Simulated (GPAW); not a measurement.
# Nb2CCl2 MXene monolayer in an electric field

How does Nb2CCl2 MXene monolayer screen a perpendicular field?

Calculated with GPAW 26.7.0; GPAW, PAW setups; layer in a repeated cell with vacuum, relaxation of atoms and in-plane cell, in the first sound run; inputs show where later runs differ.

### 1. Set-up

The cell holds 5 atoms: 2 Cl, 2 Nb and 1 C. Cell: a = 3.151 Å, b = 3.151 Å, c = 23.905 Å, α = 90.0°, β = 90.0°, γ = 120.0°. Vacuum lies along c.

Structure file:

```cif
data_structure
_symmetry_space_group_name_H-M 'P 1'
_symmetry_Int_Tables_number 1
_cell_length_a 3.1506
_cell_length_b 3.1506
_cell_length_c 23.9046
_cell_angle_alpha 90.000
_cell_angle_beta 90.000
_cell_angle_gamma 120.000
_cell_volume 205.49
loop_
_atom_site_label
_atom_site_type_symbol
_atom_site_fract_x
_atom_site_fract_y
_atom_site_fract_z
_atom_site_occupancy
Cl1 Cl 0.33333 0.66667 0.37650 1
Nb2 Nb 0.66667 0.33333 0.44800 1
C3 C 0.00000 0.00000 0.50000 1
Nb4 Nb 0.33333 0.66667 0.55200 1
Cl5 Cl 0.66667 0.33333 0.62350 1
```

### 2. Relaxation

The atoms are relaxed first, since the surface dipole, and with it the work function, follows the positions of the outer layers.

File run.py:

```python
import json
import numpy as np
from ase import Atoms
from ase.filters import FrechetCellFilter
from ase.optimize import BFGS
from gpaw import GPAW, PW

slab = Atoms(
    ['Cl', 'Nb', 'C', 'Nb', 'Cl'],
    positions=[
        [-0.00000, 1.81899, 9.00000],
        [1.57529, 0.90949, 10.70918],
        [0.00000, 0.00000, 11.95232],
        [-0.00000, 1.81899, 13.19545],
        [1.57529, 0.90949, 14.90463]],
    cell=[[3.15058, 0.0, 0.0], [-1.57529, 2.72848, 0.0], [0.0, 0.0, 23.9046]],
    pbc=[True, True, True])

slab.calc = GPAW(mode=PW(600), xc='PBE', kpts={'size': (12, 12, 1), 'gamma': True},
                 occupations={'name': 'fermi-dirac', 'width': 0.05}, nbands='160%',
                 convergence={'density': 1e-05}, maxiter=200,
                 symmetry={'tolerance': 1e-3}, txt='slab.txt')
result = {}
# The in-plane cell is free; stress needs a cell that repeats along all three vectors
path = []
opt = BFGS(FrechetCellFilter(slab, mask=[1, 1, 0, 0, 0, 1]), maxstep=0.2)
opt.attach(lambda: path.append((slab.get_potential_energy(), slab.positions.tolist(), slab.get_forces().tolist())))
result['relaxed'] = bool(opt.run(fmax=0.02, steps=45))
result['path'] = path
result['cell'] = slab.cell.tolist()
print('in-plane lattice', slab.cell.cellpar().round(4)[[0, 1, 5]])
energy = slab.get_potential_energy()
fermi = slab.calc.get_fermi_level()
v = slab.calc.get_electrostatic_potential().mean((0, 1)) - fermi
n = slab.calc.get_pseudo_density().mean((0, 1))
L = slab.cell[2, 2]
z = np.arange(len(v)) * L / len(v)
low, high = slab.positions[:, 2].min(), slab.positions[:, 2].max()
below, above = np.interp([low - 6.8, high + 6.8], z, v)
slopes = [np.interp(x, z, np.gradient(v, z)) for x in (low - 6.8, high + 6.8)]
eps = np.array([[slab.calc.get_eigenvalues(k, s) for k in range(len(slab.calc.get_ibz_k_points()))]
                for s in range(slab.calc.get_number_of_spins())]) - fermi
top, bottom = eps[eps < 0].max(), eps[eps > 0].min()
dipole = slab.get_dipole_moment()[2]
print(f'energy {energy:.4f} eV, Fermi level {fermi:.4f} eV, dipole {dipole:.5f} e A')
print(f'potential 6.8 A off the faces, from the Fermi level: lower {below:.4f} eV, upper {above:.4f} eV')
print(f'slope of the potential there: lower {slopes[0]:.5f}, upper {slopes[1]:.5f} eV/A')
print(f'nearest levels on the mesh: {top:.4f} and {bottom:.4f} eV')
print('magnetic moment', round(slab.get_magnetic_moment(), 3))
result.update(energy=energy, fermi=fermi, dipole=dipole, below=below, above=above, slopes=slopes, edges=[top, bottom],
              z=z.tolist(), v=v.tolist(), n=n.tolist(), positions=slab.positions.tolist(),
              forces=slab.get_forces(apply_constraint=False).tolist(), moments=slab.get_magnetic_moments().tolist())
json.dump(result, open('result.json', 'w'))
```

The run is started by

```
> OMP_NUM_THREADS=1 OPENBLAS_NUM_THREADS=1 python run.py
```

The program printed:

```text
Step          Energy          fmax
BFGS:    0      -37.805295        3.506903
BFGS:    1      -38.212837        2.271495
BFGS:    2      -38.422601        1.469116
BFGS:    3      -38.491757        0.953805
BFGS:    4      -38.544934        0.708547
BFGS:    5      -38.619413        0.647682
BFGS:    6      -38.647820        0.506078
BFGS:    7      -38.663123        0.404309
BFGS:    8      -38.676635        0.390790
BFGS:    9      -38.690910        0.269704
BFGS:   10      -38.698055        0.193952
BFGS:   11      -38.699557        0.070389
BFGS:   12      -38.699690        0.004083
in-plane lattice [  3.3226   3.3226 120.    ]
energy -38.6939 eV, Fermi level 0.7102 eV, dipole 0.00057 e A
potential 6.8 A off the faces, from the Fermi level: lower 4.1492 eV, upper 4.1473 eV
slope of the potential there: lower 0.00040, upper 0.00043 eV/A
nearest levels on the mesh: -0.1587 and 0.0274 eV
magnetic moment 0.0
```

The job ended after 19 min (1 thread of Arm Neoverse V1, shared host; peak memory 0.52 GiB).

Numbers from this step:

* dipole along the normal: 5.69e-4 e·Å
* levels nearest the Fermi level on the mesh: -0.1587, 0.02735 eV from the Fermi level

The electrostatic potential energy of an electron (without an applied field's), less the Fermi level, planar mean oscillates, so the rows of the table below give means over windows of 1.79 Å about each position, cut where the curve ends. Its maxima inside the range that stand out by 2 % of the span (Å: eV): 9.8: -4.03, 11.6: -10.7, 12.3: -10.7, 14.1: -4.03. Its minima: 9.0: -17.9, 10.8: -21.2, 12.0: -13.1, 13.1: -21.2, 14.9: -17.9.

Table of electrostatic potential energy of an electron (without an applied field's), less the Fermi level, planar mean by z; means over each step:

```tsv
z (Å)	electrostatic potential energy of an electron (without an applied field's), less the Fermi level, planar mean (eV)
0.90	4.15
2.69	4.15
4.47	4.15
6.27	4.14
8.05	-0.129
9.84	-10.8
11.63	-14.2
13.43	-12.5
15.21	-6.39
17.00	4.05
18.79	4.15
20.59	4.15
22.38	4.15
```

The pseudo valence density, planar mean oscillates, so the rows of the table below give means over windows of 1.54 Å about each position, cut where the curve ends. Its maxima inside the range that stand out by 2 % of the span (Å: e/Å³): 9.4: 0.525, 10.9: 1.29, 13.0: 1.29, 14.5: 0.525. Its minima: 10.1: 0.327, 12.0: 0.600, 13.8: 0.327.

The pseudo valence density, planar mean by z; means over each step:

z (Å), pseudo valence density, planar mean (e/Å³) and a bar:
```
     5.39       0.00 
     6.93       0.01 
     8.47       0.29 ##########
    10.01       0.55 ####################
    11.55       0.80 #############################
    13.09       0.83 ##############################
    14.63       0.44 ################
    16.17       0.08 ###
    17.71       0.00 
    19.25       0.00
```

The relaxation lowered the energy of the cell by 0.902 eV (energies extrapolated to zero smearing; the optimiser's log prints free energies). The largest force left on a free atom is 0.0041 eV/Å.

### 3. The slab's potential

With the geometry fixed, the planar mean of the potential gives the vacuum level on each side.

This step: GPAW, PAW setups; slab in vacuum (GPAW 26.7.0).

The cell differs from the one that the last finished run ended in (c 23.905 → 23.739 Å).

Changes to run.py since step 2:

```diff
@@ -3,4 +3,2 @@
 from ase import Atoms
-from ase.filters import FrechetCellFilter
-from ase.optimize import BFGS
 from gpaw import GPAW, PW
@@ -10,23 +8,16 @@
     positions=[
-        [-0.00000, 1.81899, 9.00000],
-        [1.57529, 0.90949, 10.70918],
-        [0.00000, 0.00000, 11.95232],
-        [-0.00000, 1.81899, 13.19545],
-        [1.57529, 0.90949, 14.90463]],
-    cell=[[3.15058, 0.0, 0.0], [-1.57529, 2.72848, 0.0], [0.0, 0.0, 23.9046]],
-    pbc=[True, True, True])
+        [0.00000, 1.91831, 9.00000],
+        [1.66131, 0.95915, 10.79493],
+        [-0.00000, -0.00000, 11.86957],
+        [-0.00000, 1.91831, 12.94421],
+        [1.66131, 0.95915, 14.73914]],
+    cell=[[3.32261, -0.0, 0.0], [-1.66131, 2.87747, 0.0], [0.0, 0.0, 23.7391]],
+    pbc=[True, True, False])
 
-slab.calc = GPAW(mode=PW(600), xc='PBE', kpts={'size': (12, 12, 1), 'gamma': True},
+slab.calc = GPAW(mode=PW(500), xc='PBE', kpts={'size': (12, 12, 1), 'gamma': True},
                  occupations={'name': 'fermi-dirac', 'width': 0.05}, nbands='160%',
                  convergence={'density': 1e-05}, maxiter=200,
+                 poissonsolver={'dipolelayer': 'xy'},
                  symmetry={'tolerance': 1e-3}, txt='slab.txt')
 result = {}
-# The in-plane cell is free; stress needs a cell that repeats along all three vectors
-path = []
-opt = BFGS(FrechetCellFilter(slab, mask=[1, 1, 0, 0, 0, 1]), maxstep=0.2)
-opt.attach(lambda: path.append((slab.get_potential_energy(), slab.positions.tolist(), slab.get_forces().tolist())))
-result['relaxed'] = bool(opt.run(fmax=0.02, steps=45))
-result['path'] = path
-result['cell'] = slab.cell.tolist()
-print('in-plane lattice', slab.cell.cellpar().round(4)[[0, 1, 5]])
 energy = slab.get_potential_energy()
```

The program printed:

```text
energy -38.6637 eV, Fermi level 0.7437 eV, dipole 0.00068 e A
potential 6.8 A off the faces, from the Fermi level: lower 4.1551 eV, upper 4.1424 eV
slope of the potential there: lower 0.00001, upper -0.00001 eV/A
nearest levels on the mesh: -0.1586 and 0.0273 eV
magnetic moment 0.0
```

Wall time 90 s (1 thread); peak memory 0.29 GiB.

This step gave:

```yaml
dipole_along_the_normal: 6.78e-4 e·Å
levels_nearest_the_fermi_level_on_the_mesh: -0.1586, 0.02729 eV from the Fermi level
upper_work_function: 4.142 eV
lower_work_function: 4.155 eV
```

Electrostatic potential energy of an electron (without an applied field's), less the Fermi level, planar mean against z:

```tsv
z (Å)	electrostatic potential energy of an electron (without an applied field's), less the Fermi level, planar mean (eV)
0.0	4.15
0.5	4.16
1.0	4.16
1.5	4.16
2.0	4.16
2.5	4.16
3.0	4.16
3.5	4.16
4.0	4.16
4.5	4.16
5.0	4.15
5.5	4.15
6.0	4.15
6.5	4.14
7.0	4.10
7.5	3.87
8.0	2.59
8.5	-4.15
9.0	-17.9
9.5	-6.42
10.0	-5.60
10.5	-16.9
11.0	-19.2
11.5	-10.8
12.0	-12.3
12.5	-14.0
13.0	-21.1
13.5	-10.1
14.0	-4.10
14.5	-13.5
15.0	-11.8
15.5	0.612
16.0	3.50
16.5	4.02
17.0	4.12
17.5	4.14
18.0	4.14
18.5	4.14
19.0	4.14
19.5	4.14
20.0	4.14
20.5	4.14
21.0	4.14
21.5	4.14
22.0	4.14
22.5	4.14
23.0	4.14
23.5	4.14
```

The pseudo valence density, planar mean oscillates, so the rows of the table below give means over windows of 1.52 Å about each position, cut where the curve ends. Its maxima inside the range that stand out by 2 % of the span (Å: e/Å³): 9.3: 0.525, 10.8: 1.29, 12.9: 1.29, 14.4: 0.525. Its minima: 9.9: 0.319, 12.0: 0.601, 13.9: 0.319.

Table of pseudo valence density, planar mean by z; means over each step:

```tsv
z (Å)	pseudo valence density, planar mean (e/Å³)
5.32	3.3e-5
6.84	0.00502
8.36	0.280
9.88	0.521
11.40	0.824
12.92	0.852
14.44	0.439
15.96	0.106
17.48	7.0e-4
19.00	5.6e-6
```

The potential is flat to 8.1e-6 eV/Å where it is read, so the vacuum is wide enough.

### 4. In a field

A uniform field along the normal polarises the slab; the atoms stay fixed, so this is the electronic response alone.

Changes to run.py since step 3:

```diff
@@ -4,2 +4,3 @@
 from gpaw import GPAW, PW
+from gpaw.external import ConstantElectricField
 
@@ -20,2 +21,3 @@
                  poissonsolver={'dipolelayer': 'xy'},
+                 external=ConstantElectricField(-0.2, [0, 0, 1]),
                  symmetry={'tolerance': 1e-3}, txt='slab.txt')
```

The program printed:

```text
energy -38.6712 eV, Fermi level 0.7421 eV, dipole -0.07605 e A
potential 6.8 A off the faces, from the Fermi level: lower 3.4316 eV, upper 4.8709 eV
slope of the potential there: lower -0.00000, upper -0.00001 eV/A
nearest levels on the mesh: -0.1588 and 0.0275 eV
magnetic moment 0.0
```

It took 6.4 min on 1 thread; peak memory 0.64 GiB.

This step gave:

- dipole along the normal: -0.07605 e·Å
- levels nearest the Fermi level on the mesh: -0.1588, 0.02745 eV from the Fermi level
- potential below the slab, the applied field's own ramp left out: 3.432 eV from the Fermi level
- potential above the slab, the applied field's own ramp left out: 4.871 eV from the Fermi level

The electrostatic potential energy of an electron (without an applied field's), less the Fermi level, planar mean by z:

z (Å), electrostatic potential energy of an electron (without an applied field's), less the Fermi level, planar mean (eV) and a bar from the least value:
```
      0.0        4.2 #############################
      0.5        3.4 ############################
      1.0        3.4 ############################
      1.5        3.4 ############################
      2.0        3.4 ############################
      2.5        3.4 ############################
      3.0        3.4 ############################
      3.5        3.4 ############################
      4.0        3.4 ############################
      4.5        3.4 ############################
      5.0        3.4 ############################
      5.5        3.4 ############################
      6.0        3.4 ############################
      6.5        3.4 ############################
      7.0        3.4 ############################
      7.5        3.2 ############################
      8.0        1.9 ###########################
      8.5       -4.8 ###################
      9.0      -18.4 ###
      9.5       -6.9 ################
     10.0       -6.0 #################
     10.5      -17.2 ####
     11.0      -19.4 ##
     11.5      -10.9 ############
     12.0      -12.3 ##########
     12.5      -13.9 ########
     13.0      -20.9 
     13.5       -9.8 #############
     14.0       -3.7 ####################
     14.5      -13.0 #########
     15.0      -11.3 ###########
     15.5        1.3 ##########################
     16.0        4.2 #############################
     16.5        4.7 ##############################
     17.0        4.8 ##############################
     17.5        4.9 ##############################
     18.0        4.9 ##############################
     18.5        4.9 ##############################
     19.0        4.9 ##############################
     19.5        4.9 ##############################
     20.0        4.9 ##############################
     20.5        4.9 ##############################
     21.0        4.9 ##############################
     21.5        4.9 ##############################
     22.0        4.9 ##############################
     22.5        4.9 ##############################
     23.0        4.9 ##############################
     23.5        4.6 ##############################
```

The dipole is now -0.0760 e Å, against 6.8e-4 in the run without a field.

### 5. Field on

Changes to run.py since step 4:

```diff
@@ -21,3 +21,3 @@
                  poissonsolver={'dipolelayer': 'xy'},
-                 external=ConstantElectricField(-0.2, [0, 0, 1]),
+                 external=ConstantElectricField(-0.1, [0, 0, 1]),
                  symmetry={'tolerance': 1e-3}, txt='slab.txt')
```

The program printed:

```text
energy -38.6655 eV, Fermi level 0.7433 eV, dipole -0.03801 e A
potential 6.8 A off the faces, from the Fermi level: lower 3.7897 eV, upper 4.5091 eV
slope of the potential there: lower 0.00000, upper -0.00001 eV/A
nearest levels on the mesh: -0.1587 and 0.0273 eV
magnetic moment 0.0
```

It took 6.1 min on 1 thread; peak memory 0.64 GiB.

This step gave:

```
dipole along the normal                                         : -0.03801 e·Å
levels nearest the Fermi level on the mesh                      : -0.1587, 0.02733 eV from the Fermi level
potential below the slab, the applied field's own ramp left out : 3.790 eV from the Fermi level
potential above the slab, the applied field's own ramp left out : 4.509 eV from the Fermi level
```

The electrostatic potential energy of an electron (without an applied field's), less the Fermi level, planar mean oscillates, so the rows of the table below give means over windows of 1.71 Å about each position, cut where the curve ends. Its maxima inside the range that stand out by 2 % of the span (Å: eV): 9.8: -4.20, 11.5: -10.8, 12.2: -10.7, 14.0: -3.81. Its minima: 9.0: -18.3, 10.8: -21.4, 11.9: -13.1, 12.9: -21.2, 14.7: -17.8.

Table of electrostatic potential energy of an electron (without an applied field's), less the Fermi level, planar mean by z; means over each step:

z (Å), electrostatic potential energy of an electron (without an applied field's), less the Fermi level, planar mean (eV) and a bar from the least value:
```
     0.85        3.8 #############################
     2.56        3.8 #############################
     4.28        3.8 #############################
     5.98        3.8 #############################
     7.70        2.1 ##########################
     9.41       -9.9 ########
    11.12      -15.3 
    12.82      -14.6 #
    14.54       -8.8 ##########
    16.25        3.6 #############################
    17.96        4.5 ##############################
    19.66        4.5 ##############################
    21.38        4.5 ##############################
    23.09        4.5 ##############################
```

The dipole is now -0.0380 e Å, against 6.8e-4 in the run without a field.

### 6. Field on

Changes to run.py since step 5:

```diff
@@ -21,3 +21,3 @@
                  poissonsolver={'dipolelayer': 'xy'},
-                 external=ConstantElectricField(-0.1, [0, 0, 1]),
+                 external=ConstantElectricField(-0.05, [0, 0, 1]),
                  symmetry={'tolerance': 1e-3}, txt='slab.txt')
```

The program printed:

```text
energy -38.6641 eV, Fermi level 0.7436 eV, dipole -0.01900 e A
potential 6.8 A off the faces, from the Fermi level: lower 3.9692 eV, upper 4.3288 eV
slope of the potential there: lower 0.00000, upper -0.00001 eV/A
nearest levels on the mesh: -0.1586 and 0.0273 eV
magnetic moment 0.0
```

Elapsed: 6.1 min, on 1 thread; peak memory 0.63 GiB.

### 7. Field on

Changes to run.py since step 6:

```diff
@@ -21,3 +21,3 @@
                  poissonsolver={'dipolelayer': 'xy'},
-                 external=ConstantElectricField(-0.05, [0, 0, 1]),
+                 external=ConstantElectricField(0.05, [0, 0, 1]),
                  symmetry={'tolerance': 1e-3}, txt='slab.txt')
```

The program printed:

```text
energy -38.6641 eV, Fermi level 0.7436 eV, dipole 0.01900 e A
potential 6.8 A off the faces, from the Fermi level: lower 4.3288 eV, upper 3.9692 eV
slope of the potential there: lower 0.00000, upper -0.00000 eV/A
nearest levels on the mesh: -0.1586 and 0.0273 eV
magnetic moment 0.0
```

It took 6.1 min on 1 thread; peak memory 0.63 GiB.

The electrostatic potential energy of an electron (without an applied field's), less the Fermi level, planar mean oscillates, so the rows of the table below give means over windows of 1.71 Å about each position, cut where the curve ends. Its maxima inside the range that stand out by 2 % of the span (Å: eV): 9.8: -3.91, 11.5: -10.7, 12.2: -10.8, 14.0: -4.10. Its minima: 9.0: -17.9, 10.8: -21.2, 11.9: -13.1, 12.9: -21.3, 14.7: -18.2.

Electrostatic potential energy of an electron (without an applied field's), less the Fermi level, planar mean against z; means over each step:

```tsv
z (Å)	electrostatic potential energy of an electron (without an applied field's), less the Fermi level, planar mean (eV)
0.85	4.31
2.56	4.33
4.28	4.33
5.98	4.32
7.70	2.60
9.41	-9.55
11.12	-15.2
12.82	-14.8
14.54	-9.16
16.25	3.09
17.96	3.97
19.66	3.97
21.38	3.97
23.09	3.98
```

(Continued in part 2 of 2.)

[Logs are printed without paths, hosts, clocks, repeated set-up lines and the standing remarks that a program may print on its own settings, such as how far it seeks lower states.]

[Hosts, paths, dates, database ids (printed as entryN), source tags and the programs' standing remarks are cut or masked in the printed files.]
